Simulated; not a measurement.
Consider SrZrO3 (model cell, started as cubic perovskite with Zr in the octahedra), space group Imma.

The structure is orthorhombic, space group Imma (No. 74). Conventional cell: a = 5.739 Å, b = 8.060 Å, c = 5.769 Å, α = 90.00°, β = 90.00°, γ = 90.00°. Sr has 7 O at 2.45 to 2.93 Å nearest. Zr has 6 O at 2.07 to 2.08 Å nearest. Nearest to O lie 2 Zr at 2.08 Å and 3 Sr at 2.45 to 2.93 Å. Nearest to O lie 2 Zr at 2.07 Å and 2 Sr at 2.56 Å. Farther neighbours and most contacts between anions are not listed.

```xyz
10
Lattice="-2.8697 4.0299 2.8847 2.8697 -4.0299 2.8847 2.8697 4.0299 -2.8847" Properties=species:S:1:pos:R:3 pbc="T T T"
Sr    0.0000    6.0449    0.0717
Sr    2.8697   -2.0150    2.8130
Zr    0.0000    0.0000    2.8847
Zr    2.8697    0.0000    0.0000
O     0.0000    2.0150    2.3770
O     2.8697    2.0150    0.5077
O    -1.4349    4.4251    1.4423
O     1.4349    3.6348   -1.4423
O     1.4349   -0.3952    1.4423
O     1.4349    4.4251    1.4423
```

Method: DFT LDA, scalar-relativistic, plane waves, PAW; PAW set soft_1. Settings: cutoff 420 eV, 6×6×6 k-mesh, fixed occupations, PAW set soft 1. The PAW files were made for PBE and serve the other functionals too. The starting cell was built on a prototype and not taken from a measurement, so the phase need not exist.

Question: Give the Born charge (rows field, columns displacement) at this level of theory.

Neutrality makes the Born charges add up to zero. The most electronegative element, O, alone carries negative charge. Symmetry leaves 4 kinds of site among the 10 atoms, and equivalent atoms share their principal values. Mean Born charge (rows field, columns displacement): Sr1 2.49, Zr3 5.92, O5 -2.80, O7 -2.80 e.

Born charge (rows field, columns displacement) (e), principal values of the symmetric part by kind of site:

```
atom  atoms with these values    low  middle   high   mean
 Sr1                        2   2.37    2.48   2.62   2.49
 Zr3                        2   5.78    5.84   6.13   5.92
  O5                        2  -4.59   -2.09  -1.74  -2.80
  O7                        4  -4.62   -1.91  -1.89  -2.80
```

In full for Sr1:

```
2.48 0.00 0.00
0.00 2.37 0.00
0.00 0.00 2.62
```

Measured cost: 3.5 min on 4 threads of Intel Xeon 6975P-C (Granite Rapids), shared host (DFPT phonons, LDA, SrZrO3, 10 atoms, k-mesh 6×6×6, cutoff 420 eV).

[Logs are printed without paths, hosts, clocks, repeated set-up lines and the standing remarks that a program may print on its own settings, such as how far it seeks lower states.]

[Hosts, paths, dates, database ids (printed as entryN), source tags and the programs' standing remarks are cut or masked in the printed files.]
